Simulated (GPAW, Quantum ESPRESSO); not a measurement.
**O K ELNES/XANES of Ga2O3 (C2/m) from DFT**

Aim: the O K edge of Ga2O3 (C2/m) by two routes, a Lanczos recursion (XSpectra) and a sum over empty bands (GPAW), to see which features are robust.

Method: core-hole supercells, plane-wave PAW PBE (first program; GPAW 26.7.0 follows as the second), in Quantum ESPRESSO 7.5.

## 1. Starting point

It takes space group C2/m (No. 12, monoclinic). The conventional cell has a = 12.214 Å, b = 3.037 Å, c = 5.798 Å, α = 90.00°, β = 103.83°, γ = 90.00°. Nearest to Ga lie 6 O at 1.94 to 2.07 Å. Ga has 4 O at 1.83 to 1.86 Å nearest. O has 3 Ga at 1.83 to 1.94 Å nearest. Nearest to O lie 4 Ga at 1.86 to 2.07 Å. Nearest to O lie 3 Ga at 1.83 to 1.94 Å. Farther neighbours and most contacts between anions are not listed.

## 2. Ground state of the crystal (Quantum ESPRESSO)

The ground state comes first: it tells whether the system has a gap, which decides how the excited electron is treated.

The PAW data sets are made with ld1.x, with reconstruction data.

scf.in reads:

```
&control
   calculation='scf', prefix='x', pseudo_dir='../pp', outdir='tmp', tprnfor=.true.
/
&system
   ibrav=0, nat=10, ntyp=3, nbnd=54
   ecutwfc=50, ecutrho=360
   occupations='smearing', smearing='mv', degauss=0.015
/
&electrons
   conv_thr=1.0e-07, electron_maxstep=120
   mixing_beta=0.5
/
ATOMIC_SPECIES
Ga 1.0 Ga.pbe-dnl-kjpaw.UPF
O3 1.0 O.pbe-n-kjpaw.UPF
O 1.0 O.pbe-n-kjpaw.UPF
CELL_PARAMETERS angstrom
  6.10700000 -1.51855000 0.00000000
  6.10700000 1.51855000 0.00000000
  -1.38598890 0.00000000 5.63000874
ATOMIC_POSITIONS crystal
Ga   0.34134000 0.34134000 0.68598000
Ga   0.65866000 0.65866000 0.31402000
Ga   0.90950000 0.90950000 0.20540000
Ga   0.09050000 0.09050000 0.79460000
O3   0.50410000 0.50410000 0.74340000
O    0.49590000 0.49590000 0.25660000
O    0.82670000 0.82670000 0.43680000
O    0.17330000 0.17330000 0.56320000
O    0.83550000 0.83550000 0.89020000
O    0.16450000 0.16450000 0.10980000
K_POINTS automatic
9 9 5 0 0 0
```

The run is started by

```
$ OMP_NUM_THREADS=1 mpirun --oversubscribe --bind-to none -np 4 pw.x -nk 4 -in scf.in > scf.out
```

The program printed:

```text
     [... banner and references ...]
using ibrav=0 with symmetry is DISCOURAGED, use correct ibrav instead

     G-vector sticks info
     --------------------

     Using Slab Decomposition

     bravais-lattice index     =            0
     lattice parameter (alat)  =      11.8920  a.u.
     unit-cell volume          =     704.6812 (a.u.)^3
     number of atoms/cell      =           10
     number of atomic types    =            3
     number of electrons       =        88.00
     number of Kohn-Sham states=           54
     kinetic-energy cutoff     =      50.0000  Ry
     charge density cutoff     =     360.0000  Ry
     scf convergence threshold =      1.0E-07
     mixing beta               =       0.5000
     number of iterations used =            8  plain     mixing
     Exchange-correlation= SLA  PW   PBX  PBC
                           (   1   4   3   4   0   0   0)

     celldm(1)=  11.891986  celldm(2)=   0.000000  celldm(3)=   0.000000
     celldm(4)=   0.000000  celldm(5)=   0.000000  celldm(6)=   0.000000

     crystal axes: (cart. coord. in units of alat)
               a(1) = (   0.970448  -0.241309   0.000000 )
               a(2) = (   0.970448   0.241309   0.000000 )
               a(3) = (  -0.220244   0.000000   0.894651 )

     reciprocal axes: (cart. coord. in units 2 pi/alat)
               b(1) = (  0.515226 -2.072032  0.126838 )
               b(2) = (  0.515226  2.072032  0.126838 )
               b(3) = ( -0.000000  0.000000  1.117755 )

     PseudoPot. #1 for Ga:     Pseudo is Projector augmented-wave + core cor, Zval = 13.0

     ../pp/O.pbe-n-kjpaw.UPF
     Pseudo is Projector augmented-wave + core cor, Zval =  6.0
     Shape of augmentation charge: PSQ
     Using radial grid of 1095 points,  4 beta functions with:
                l(1) =   0
                l(2) =   0
                l(3) =   1
                l(4) =   1
     Q(r) pseudized with 0 coefficients

     ../pp/O.pbe-n-kjpaw.UPF
     Pseudo is Projector augmented-wave + core cor, Zval =  6.0
     Shape of augmentation charge: PSQ
     Using radial grid of 1095 points,  4 beta functions with:
                l(1) =   0
                l(2) =   0
                l(3) =   1
                l(4) =   1
     Q(r) pseudized with 0 coefficients

     atomic species   valence    mass     pseudopotential
     Ga               13.00     1.00000     Ga( 1.00)
     O3                6.00     1.00000     O ( 1.00)
     O                 6.00     1.00000     O ( 1.00)

      2 Sym. Ops. (no inversion) found

   Cartesian axes

     site n.     atom                  positions (alat units)
         1        Ga     tau(   1) = (   0.5114226  -0.0000000   0.6137126  )
         2        Ga     tau(   2) = (   1.2092299   0.0000000   0.2809382  )
         3        Ga     tau(   3) = (   1.7200074   0.0000000   0.1837613  )
         4        Ga     tau(   4) = (   0.0006452   0.0000000   0.7108895  )
         5        O3     tau(   5) = (   0.8146765  -0.0000000   0.6650834  )
         6        O      tau(   6) = (   0.9059760   0.0000000   0.2295674  )
         7        O      tau(   7) = (   1.5083366   0.0000000   0.3907835  )
         8        O      tau(   8) = (   0.2123159   0.0000000   0.5038673  )
         9        O      tau(   9) = (   1.4255579  -0.0000000   0.7964182  )
        10        O      tau(  10) = (   0.2950947   0.0000000   0.0982327  )

     number of k points=   115  Marzari-Vanderbilt smearing, width (Ry)=  0.0150

     Number of k-points >= 100: set verbosity='high' to print them.

     Dense  grid:    81303 G-vectors     FFT dimensions: (  72,  72,  72)

     Smooth grid:    33635 G-vectors     FFT dimensions: (  54,  54,  50)

     Initial potential from superposition of free atoms

     starting charge      87.9882, renormalised to      88.0000
     Starting wfcs are   60 randomized atomic wfcs
     Checking if some PAW data can be deallocated...

     per-process dynamical memory:   181.1 Mb

     Self-consistent Calculation

     iteration #  1     ecut=    50.00 Ry     beta= 0.50
     Davidson diagonalization with overlap
     ethr =  1.00E-02,  avg # of iterations =  3.2

     total energy              =   -1361.06424436 Ry
     estimated scf accuracy    <       2.56033520 Ry

     iteration #  2     ecut=    50.00 Ry     beta= 0.50
     Davidson diagonalization with overlap
     ethr =  2.91E-03,  avg # of iterations =  4.1

     total energy              =   -1362.04770382 Ry
     estimated scf accuracy    <       0.43577102 Ry

     iteration #  3     ecut=    50.00 Ry     beta= 0.50
     Davidson diagonalization with overlap
     ethr =  4.95E-04,  avg # of iterations =  4.2

     total energy              =   -1362.12389057 Ry
     estimated scf accuracy    <       0.05124724 Ry

     iteration #  4     ecut=    50.00 Ry     beta= 0.50
     Davidson diagonalization with overlap
     c_bands:  1 eigenvalues not converged
     ethr =  5.82E-05,  avg # of iterations = 10.2

     total energy              =   -1362.15701622 Ry
     estimated scf accuracy    <       0.01314159 Ry

     iteration #  5     ecut=    50.00 Ry     beta= 0.50
     Davidson diagonalization with overlap
     c_bands:  2 eigenvalues not converged
     ethr =  1.49E-05,  avg # of iterations =  5.6

     total energy              =   -1362.15610963 Ry
     estimated scf accuracy    <       0.00449995 Ry

[...]
c_bands:  1 eigenvalues not converged
     c_bands:  1 eigenvalues not converged
     c_bands:  1 eigenvalues not converged
[...]
total energy              =   -1362.15718063 Ry
[...]
total energy              =   -1362.15733289 Ry
[...]
total energy              =   -1362.15736926 Ry
[...]
iteration #  9     ecut=    50.00 Ry     beta= 0.50
     Davidson diagonalization with overlap
     ethr =  1.16E-08,  avg # of iterations =  4.5

     total energy              =   -1362.15737202 Ry
     estimated scf accuracy    <       0.00000247 Ry

     iteration # 10     ecut=    50.00 Ry     beta= 0.50
     Davidson diagonalization with overlap
     ethr =  2.81E-09,  avg # of iterations =  3.9

     total energy              =   -1362.15737162 Ry
     estimated scf accuracy    <       0.00000160 Ry

     iteration # 11     ecut=    50.00 Ry     beta= 0.50
     Davidson diagonalization with overlap
     ethr =  1.82E-09,  avg # of iterations =  3.8

     End of self-consistent calculation

     Number of k-points >= 100: set verbosity='high' to print the bands.

     the Fermi energy is     9.6208 ev

!    total energy              =   -1362.15737204 Ry
     total all-electron energy =    -16455.897300 Ry
     estimated scf accuracy    <          9.4E-09 Ry
     smearing contrib. (-TS)   =       0.00000000 Ry
     internal energy E=F+TS    =   -1362.15737204 Ry

     The total energy is F=E-TS. E is the sum of the following terms:
     one-electron contribution =    -407.80614576 Ry
     hartree contribution      =     291.64737170 Ry
     xc contribution           =    -219.96384565 Ry
     ewald contribution        =    -545.71079333 Ry
     one-center paw contrib.   =    -480.32395901 Ry

     convergence has been achieved in  11 iterations

     Forces acting on atoms (cartesian axes, Ry/au):

     atom    1 type  1   force =     0.00102996    0.00000000   -0.00264882
     atom    2 type  1   force =    -0.00102642   -0.00000000    0.00265728
     atom    3 type  1   force =    -0.00438612   -0.00000000   -0.00236740
     atom    4 type  1   force =     0.00438116   -0.00000000    0.00235985
     atom    5 type  2   force =    -0.00693334   -0.00000000   -0.00229131
     atom    6 type  3   force =     0.00693034    0.00000000    0.00229118
     atom    7 type  3   force =     0.00066781   -0.00000000    0.00224276
     atom    8 type  3   force =    -0.00066960   -0.00000000   -0.00224325
     atom    9 type  3   force =    -0.00837528    0.00000000    0.00312873
     atom   10 type  3   force =     0.00838149    0.00000000   -0.00312901

     Total force =     0.018529     Total SCF correction =     0.000190

     XML data file, charge density, pseudopotentials, collected wavefunctions

=------------------------------------------------------------------------------=
   JOB DONE.
=------------------------------------------------------------------------------=
```

Elapsed: 4.7 min, on 4 MPI ranks of Arm Neoverse V1, shared host; peak memory 0.28 GiB; 19 min of CPU time.

Absorbing atoms carry a label of their own (element plus a letter or digit), as the spectrum program needs them as separate species.

The mesh shows a gap of 2.43 eV, so the hole is first treated in a charged cell, without the excited electron.

## 3. Spectrum without a core hole, O atom 5 (Quantum ESPRESSO)

This cheap baseline ignores the attraction of the hole: it shows the absorber's empty states as they are in the ground state.

The absorber has 2 Ga at 1.83 Å and 1 Ga at 1.94 Å (distorted trigonal planar, site symmetry m).

xspectra.in reads:

```
&input_xspectra
   calculation='xanes_dipole', edge='K'
   prefix='x', outdir='tmp', xiabs=2, xe0=9.4881
   xonly_plot=.false., x_save_file='xanes.sav'
   xniter=3000, xcheck_conv=20, xerror=0.005
   xcoordcrys=.false., xepsilon(1)=1, xepsilon(2)=0, xepsilon(3)=0
/
&plot
   xnepoint=413, xemin=-10, xemax=45, terminator=.true., cut_occ_states=.true.
   xgamma=0.4
/
&pseudos
   filecore='../O.wfc'
/
&cut_occ
   cut_desmooth=0.1, cut_stepl=0.05, cut_stepu=0.05, cut_ierror=1e-5
/
8 8 4 0 0 0
```

The run is started by

```
$ OMP_NUM_THREADS=1 mpirun --oversubscribe --bind-to none -np 4 xspectra.x -nk 4 -in xspectra.in > xspectra.out
```

The program printed:

```text
     [... banner and references ...]
Reading input_file

     calculation: xanes_dipole

     xepsilon  [cartesian coordinates]:   1.000000   0.000000   0.000000

     xonly_plot: FALSE
        => complete calculation: Lanczos + spectrum plot

     filecore (core-wavefunction file): ../O.wfc

     main plot parameters:
        cut_occ_states: TRUE
        gamma_mode:  constant
        -> using xgamma [eV]:  0.40
        xemin [eV]: -10.00
        xemax [eV]:  45.00
        xnepoint:  413
        xe0 [eV]:   9.488100 (energy zero read in input file)

[...]
Results of STEP 1 successfully written in x_save_file
     x_save_file name:
     ->  xanes.sav
     x_save_file version:  2

     ... End STEP 1 ...

     ... Begin STEP 2 ...

     The spectrum is calculated using the following parameters:
        xe0 [eV]:    9.4881
        the occupied states are elimintate from the spectrum
        xemin [eV]: -10.00
        xemax [eV]:  45.00
        xnepoint:  413
        constant broadening parameter [eV]:    0.400
        Core level energy [eV]:  -543.1
         (from electron binding energy of neutral atoms in X-ray data booklet)

     Cross-section successfully written in xanes.dat

     ... End STEP 2 ...

                                END JOB XSpectra
```

The job ended after 7.9 min (4 MPI ranks; peak memory 0.14 GiB).

The O K spectrum, O atom 5, no core hole (energy from the lowest empty level; intensity scaled to a mean of 1 over the first 20 eV; the points at xe0, where the cut of filled states can leave a spike, are interpolated; polarised curves are means over the symmetry-equivalent atoms):

| E (eV) | isotropic | ε ∥ x | ε ∥ y | ε ∥ z |
| --- | --- | --- | --- | --- |
| -2.0 | 0.03 | 0.04 | 0.03 | 0.02 |
| -1.0 | 0.04 | 0.05 | 0.05 | 0.03 |
| 0.0 | 0.06 | 0.08 | 0.07 | 0.04 |
| 1.0 | 0.13 | 0.16 | 0.14 | 0.08 |
| 2.0 | 0.25 | 0.33 | 0.26 | 0.14 |
| 3.0 | 0.58 | 0.88 | 0.57 | 0.29 |
| 4.0 | 1.01 | 1.42 | 1.23 | 0.38 |
| 5.0 | 1.37 | 2.08 | 1.60 | 0.44 |
| 6.0 | 1.45 | 1.42 | 2.11 | 0.83 |
| 7.0 | 1.67 | 1.66 | 2.12 | 1.23 |
| 8.0 | 1.49 | 1.26 | 2.18 | 1.04 |
| 9.0 | 1.71 | 1.52 | 2.22 | 1.39 |
| 10.0 | 1.92 | 2.39 | 1.82 | 1.57 |
| 11.0 | 2.15 | 2.86 | 1.81 | 1.78 |
| 12.0 | 1.06 | 1.11 | 0.89 | 1.19 |
| 13.0 | 0.98 | 1.01 | 0.81 | 1.11 |
| 14.0 | 0.79 | 0.70 | 0.76 | 0.90 |
| 15.0 | 0.61 | 0.59 | 0.58 | 0.64 |
| 16.0 | 0.75 | 0.81 | 0.68 | 0.75 |
| 17.0 | 0.66 | 0.67 | 0.52 | 0.77 |
| 18.0 | 0.55 | 0.53 | 0.46 | 0.67 |
| 19.0 | 0.53 | 0.55 | 0.49 | 0.54 |
| 20.0 | 0.47 | 0.43 | 0.53 | 0.45 |
| 21.0 | 0.41 | 0.35 | 0.48 | 0.41 |
| 22.0 | 0.46 | 0.43 | 0.50 | 0.44 |
| 23.0 | 0.47 | 0.41 | 0.55 | 0.44 |
| 24.0 | 0.46 | 0.42 | 0.52 | 0.45 |
| 25.0 | 0.42 | 0.33 | 0.48 | 0.46 |
| 26.0 | 0.50 | 0.36 | 0.63 | 0.51 |
| 27.0 | 0.60 | 0.47 | 0.73 | 0.61 |
| 28.0 | 0.65 | 0.57 | 0.81 | 0.58 |
| 29.0 | 0.90 | 0.77 | 1.21 | 0.73 |
| 30.0 | 1.24 | 1.19 | 1.54 | 0.98 |
| 31.0 | 1.43 | 1.59 | 1.38 | 1.31 |
| 32.0 | 1.12 | 1.46 | 0.66 | 1.24 |

Main maxima below 24 eV (height): 5.3 eV (1.46), 6.5 eV (1.72), 7.5 eV (1.72), 9.1 eV (1.72), 10.7 eV (2.31) and 13.2 eV (0.99). A K edge sees empty p states on the absorber.

## 4. Another broadening

The final state's lifetime shortens with energy, so measured features broaden above the edge; the saved Lanczos coefficients are redrawn with a width that grows.

xspectra_plot.in reads:

```
&input_xspectra
   calculation='xanes_dipole', edge='K'
   prefix='x', outdir='tmp', xiabs=2, xe0=9.4881
   xonly_plot=.true., x_save_file='xanes.sav'
   xniter=3000, xcheck_conv=20, xerror=0.005
   xcoordcrys=.false., xepsilon(1)=1, xepsilon(2)=0, xepsilon(3)=0
/
&plot
   xnepoint=413, xemin=-10, xemax=45, terminator=.true., cut_occ_states=.true.
   gamma_mode='variable', gamma_energy(1)=4, gamma_energy(2)=25, gamma_value(1)=0.3, gamma_value(2)=2.5
/
&pseudos
   filecore='../O.wfc'
/
&cut_occ
   cut_desmooth=0.1, cut_stepl=0.05, cut_stepu=0.05, cut_ierror=1e-5
/
8 8 4 0 0 0
```

The run is started by

```
$ OMP_NUM_THREADS=1 xspectra.x -in xspectra_plot.in > xspectra_plot.out
```

The program printed:

```text
     [... banner and references ...]
Reading input_file
     -------------------------------------------------------------------------

     calculation: xanes_dipole

     xonly_plot: TRUE
        => only the spectrum plot

     main plot parameters:
        cut_occ_states: TRUE
        gamma_mode:  variable
        -> first, constant up to point ( 4.00, 0.30) [eV]
        -> then, linear up to point (25.00, 2.50) [eV]
        -> finally, constant up to xemax
        xemin [eV]: -10.00
        xemax [eV]:  45.00
        xnepoint:  413
[...]
xemin [eV]: -10.00
        xemax [eV]:  45.00
        xnepoint:  413
        energy-dependent broadening parameter:
         -> first, constant up to point ( 4.00, 0.30) [eV]
         -> then, linear up to point (25.00, 2.50) [eV]
         -> finally, constant up to xemax
        Core level energy [eV]:  -543.1
         (from electron binding energy of neutral atoms in X-ray data booklet)

     Cross-section successfully written in xanes.dat

     -------------------------------------------------------------------------
                                END JOB XSpectra
     -------------------------------------------------------------------------
[key lines of the parts left out:]
Fermi level [eV]:   8.2730
```

Wall time 11 s (1 MPI rank); peak memory 0.05 GiB.

With a Lorentzian half width 0.3 eV up to 4 eV, rising linearly to 2.5 eV at 25 eV (counted from xe0, 1.2 eV below the zero used here), the maxima are 6.8 eV (1.63) and 10.4 eV (1.76).

## 5. Supercell without a hole, the energy reference (Quantum ESPRESSO)

The photon energy needs a difference of total energies, so the cell and mesh of the coming hole run are first run without a hole.

scf.in reads:

```
&control
   calculation='scf', prefix='x', pseudo_dir='../pp', outdir='tmp', tprnfor=.true.
/
&system
   ibrav=0, nat=30, ntyp=2, nbnd=136
   ecutwfc=50, ecutrho=360
   occupations='fixed'
/
&electrons
   conv_thr=3.0e-07, electron_maxstep=120
   mixing_beta=0.5
/
ATOMIC_SPECIES
Ga 1.0 Ga.pbe-dnl-kjpaw.UPF
O 1.0 O.pbe-n-kjpaw.UPF
CELL_PARAMETERS angstrom
  1.38598890 -3.03710000 -5.63000874
  -4.72101110 1.51855000 -5.63000874
  6.10700000 4.55565000 0.00000000
ATOMIC_POSITIONS crystal
Ga   0.88402000 0.43000000 0.11268000
Ga   0.55068667 0.76333333 0.44601333
Ga   0.21735333 0.09666667 0.77934667
Ga   0.44931333 0.23666667 0.55398667
Ga   0.11598000 0.57000000 0.88732000
Ga   0.78264667 0.90333333 0.22065333
Ga   0.77256667 0.02203333 0.84103333
Ga   0.43923333 0.35536667 0.17436667
Ga   0.10590000 0.68870000 0.50770000
Ga   0.56076667 0.64463333 0.82563333
Ga   0.22743333 0.97796667 0.15896667
Ga   0.89410000 0.31130000 0.49230000
O    0.00850000 0.24810000 0.25630000
O    0.67516667 0.58143333 0.58963333
O    0.34183333 0.91476667 0.92296667
O    0.32483333 0.41856667 0.41036667
O    0.99150000 0.75190000 0.74370000
O    0.65816667 0.08523333 0.07703333
O    0.53550000 0.02770000 0.68110000
O    0.20216667 0.36103333 0.01443333
O    0.86883333 0.69436667 0.34776667
O    0.79783333 0.63896667 0.98556667
O    0.46450000 0.97230000 0.31890000
O    0.13116667 0.30563333 0.65223333
O    0.24203333 0.86776667 0.53876667
O    0.90870000 0.20110000 0.87210000
O    0.57536667 0.53443333 0.20543333
O    0.09130000 0.79890000 0.12790000
O    0.75796667 0.13223333 0.46123333
O    0.42463333 0.46556667 0.79456667
K_POINTS automatic
3 3 3 0 0 0
```

The run is started by

```
$ OMP_NUM_THREADS=1 mpirun --oversubscribe --bind-to none -np 4 pw.x -nk 4 -in scf.in > scf.out
```

The program printed:

```text
     [... banner and references ...]
[banner, memory and clock lines left out]
Found identity + ( -0.3333  0.3333  0.3333) symmetry
     This is a supercell, fractional translations are disabled
     using ibrav=0 with symmetry is DISCOURAGED, use correct ibrav instead

     G-vector sticks info

     bravais-lattice index     =            0
     lattice parameter (alat)  =      12.3690  a.u.
     unit-cell volume          =    2114.0436 (a.u.)^3
     number of atoms/cell      =           30
[...]
Forces acting on atoms (cartesian axes, Ry/au):

     atom    1 type  1   force =     0.00095529   -0.00000019   -0.00270416
     atom    2 type  1   force =     0.00095360   -0.00000132   -0.00269898
     atom    3 type  1   force =     0.00095497    0.00000285   -0.00270108
[...]
atom   29 type  2   force =     0.00828346    0.00000370   -0.00307450
     atom   30 type  2   force =     0.00828307    0.00000374   -0.00307497

     Total force =     0.031889     Total SCF correction =     0.000215

     XML data file, charge density, pseudopotentials, collected wavefunctions
[key lines of the parts left out:]
!    total energy              =   -4086.47205100 Ry
convergence has been achieved in  16 iterations
```

Wall time 8.4 min (4 MPI ranks); peak memory 0.55 GiB.

Reference energy: -671681.665 eV with the cores included.

(Part 1 of 6 ends here.)

[Banner, clock and machine lines of the logs are left out without a mark of their own.]

[Logs are printed without paths, hosts, clocks, repeated set-up lines and the standing remarks that a program may print on its own settings, such as how far it seeks lower states.]

[Hosts, paths, dates, database ids (printed as entryN), source tags and the programs' standing remarks are cut or masked in the printed files.]

[Lists of maxima count a maximum above −3 eV only where it reaches 4 % of the highest in the window and stands out from its surroundings by 2 % of it (1.5 % where it reaches 55 %); shoulders and weaker maxima are passed over, and of the rest the first, up to two pre-edge ones and the few strongest are named.]
